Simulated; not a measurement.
Computed results, one entry a study.

### HfMg6Tl: relaxing a made-up structure

It takes space group Amm2 (No. 38, orthorhombic). The conventional cell has a = 4.985 Å, b = 6.323 Å, c = 11.151 Å, α = 90.00°, β = 90.00°, γ = 90.00°. Tl has 2 Hf at 3.01 Å and 10 Mg at 3.15 to 3.26 Å nearest. Nearest to Hf lie 2 Tl at 3.01 Å and 10 Mg at 3.12 to 3.21 Å. Mg has 10 Mg at 3.06 to 3.24 Å and 2 Tl at 3.16 Å nearest. Mg has 8 Mg at 3.04 to 3.24 Å and 2 Hf at 3.12 Å and 2 Tl at 3.15 to 3.26 Å nearest. Mg has 10 Mg at 3.06 to 3.25 Å and 2 Hf at 3.16 Å nearest. Nearest to Mg lie 8 Mg at 3.04 to 3.25 Å and 2 Tl at 3.16 Å and 2 Hf at 3.20 to 3.21 Å. Farther neighbours are not listed.

| Property | Result |
| --- | --- |
| method | DFT, PBEsol, plane-wave PAW, files of the set soft_1, scalar-relativistic, no spin, cell and ions relaxed at zero pressure; PAW set soft_1 (and 1 further level or step) |
| program | unnamed code |
| settings of one run | cutoff 420 eV, 6×5×5 k-mesh, Fermi-Dirac occupations, smearing width 0.05 eV, PAW set soft 1 |
| cost | 2 runs, 79 s in all on 4 threads of Arm Neoverse V1, shared host (the runs of this entry) |
| notes | Bands cross the Fermi level, so it is a metal or semimetal at this level. The electron count is odd, which forces that without spin polarisation or a larger cell. Spin-orbit coupling is left out, which can matter for elements this heavy. |
| space group, relaxed | Amm2 |
| conventional cell | a = 4.985, b = 6.323, c = 11.151 Å; α = 90.0°, β = 90.0°, γ = 90.0° |
| volume per atom | 21.97 Å³ (guess 22.87) |

HfMg6Tl relaxes to Amm2 with a = 4.985, b = 6.323 and c = 11.151 Å. The guessed volume was 4 % too large.

[Hosts, paths, dates, database ids (printed as entryN), source tags and the programs' standing remarks are cut or masked in the printed files.]
